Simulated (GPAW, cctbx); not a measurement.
# SnO: what bonding does to one electron reflection, worked out

SnO, P4/nmm (no. 129, origin choice 1), a = 3.8575 Å, b = 3.8575 Å, c = 5.0044 Å, α = 90.00°, β = 90.00°, γ = 90.00°.

```
atom  mult.  x    y       z
 Sn1      2  0  1/2  0.2315
  O1      2  0    0       0
```

The start was typed in with rough parameters and relaxed.

A DFT run (GPAW, PBE, 550 eV, 5×5×4 k-points (along the axes of the calculation cell), Fermi–Dirac width 0.05 eV) gives the static X-ray structure factor of 111 as 2.437 e for the conventional cell; superposed free atoms give 1.660 e. **Problem.** Find the Fourier component V of the crystal potential and the two-beam extinction distance at 300 kV in both cases, then the holographic phase shift per nanometre.

### 1. Geometry

The cell volume is Ω = 74.47 Å³ and d(111) = 2.3950 Å, so g = 1/d = 0.4175 Å⁻¹.

### 2. The nuclei

Electrons feel nuclei as well as electrons, so the nuclear charges are summed with the same phases.

Phase sums Σ exp(2πi h·x), turned so that the total is real and positive: Sn -0.232, O +2.000. Then F_Z = 50 × (-0.232) + 8 × (+2.000) = 4.42 e. The electron term has the same sign for this reflection.

### 3. Mott–Bethe

Poisson's equation, term by term, gives V = (e/4πε₀)(F_Z − F)/(πΩg²), with e/4πε₀ = 14.3996 V Å.

The prefactor is 14.3996 × 2.3950²/(π × 74.47) = 0.35306 V per electron. Free atoms: (4.42 − 1.660) × 0.35306 = 0.973 V. Crystal: (4.42 − 2.437) × 0.35306 = 0.699 V. F changes by +46.81 % and V by -28.2 %: the same 0.78 e is measured against F_Z − F = 2.8 e in place of F = 1.7 e.

### 4. Extinction distance

In the two-beam case ξ = 1/(λU) with U = 2γm₀eV/h², that is ξ = 150.41 V Å²/(γλV).

At 300 kV, λ = 0.01969 Å and γ = 1.5871. Free atoms: ξ = 4946 Å. Crystal: ξ = 6887 Å. The thickness fringes go as sin²(πt/ξ), so the two patterns slip by a quarter of a period when t|1/ξ₁ − 1/ξ₀| = 1/4, at t ≈ 439 nm. Thermal motion, absorption and many-beam coupling, left out here, change a real pattern.

### 5. Phase shift

A slab run (normal [001], unrelaxed) gives a mean inner potential of 15.45 V; free atoms give 16.65 V. The phase shift is φ = C_E V₀ t, with C_E = (2π/λE)(E + m₀c²)/(E + 2m₀c²).

C_E = 6.526 × 10⁻³ rad/(V nm). The shift is 0.1008 rad/nm in the crystal and 0.1087 rad/nm for free atoms. A sample 50 nm thick gives φ = 5.04 rad; read with the free-atom value it would seem 46.4 nm thick.

### 6. Answer

V(111) is 0.70 V against 0.97 V, and ξ is 6887 against 4946 Å. The phase shift is 0.101 rad/nm, and free atoms would misjudge a thickness by -7 %. Limits: static atoms, two beams.

Measured cost of this study's runs, whether or not they are used above (SnO), on shared hosts:

| program | run | level | atoms | k-mesh | cutoff | hardware | wall time |
| --- | --- | --- | --- | --- | --- | --- | --- |
| GPAW | relaxation | PBE | 4 | 5×5×4 | 900 eV | 4 MPI ranks of Arm Neoverse V2 | 40 s |
| GPAW | SCF and density | PBE | 4 | 5×5×4 | 550 eV | 4 MPI ranks of Arm Neoverse V2 | 7.7 s |
| cctbx | structure factors | – | – | – | – | 1 thread of Arm Neoverse V2 | 0.25 s |
| GPAW | slab of the crystal | PBE | – | 4×4×1 | 550 eV | 4 MPI ranks of Arm Neoverse V2 | 18 s |

Each time is that of one step. Some steps read the files of earlier runs, which need not all be listed here.

[Outputs are excerpts: Python notices, other lines and further rows are left out; steps that failed or that the build refused (PBEsol, TPSS) are not shown.]

[Logs are printed without paths, hosts, clocks, repeated set-up lines and the standing remarks that a program may print on its own settings, such as how far it seeks lower states.]
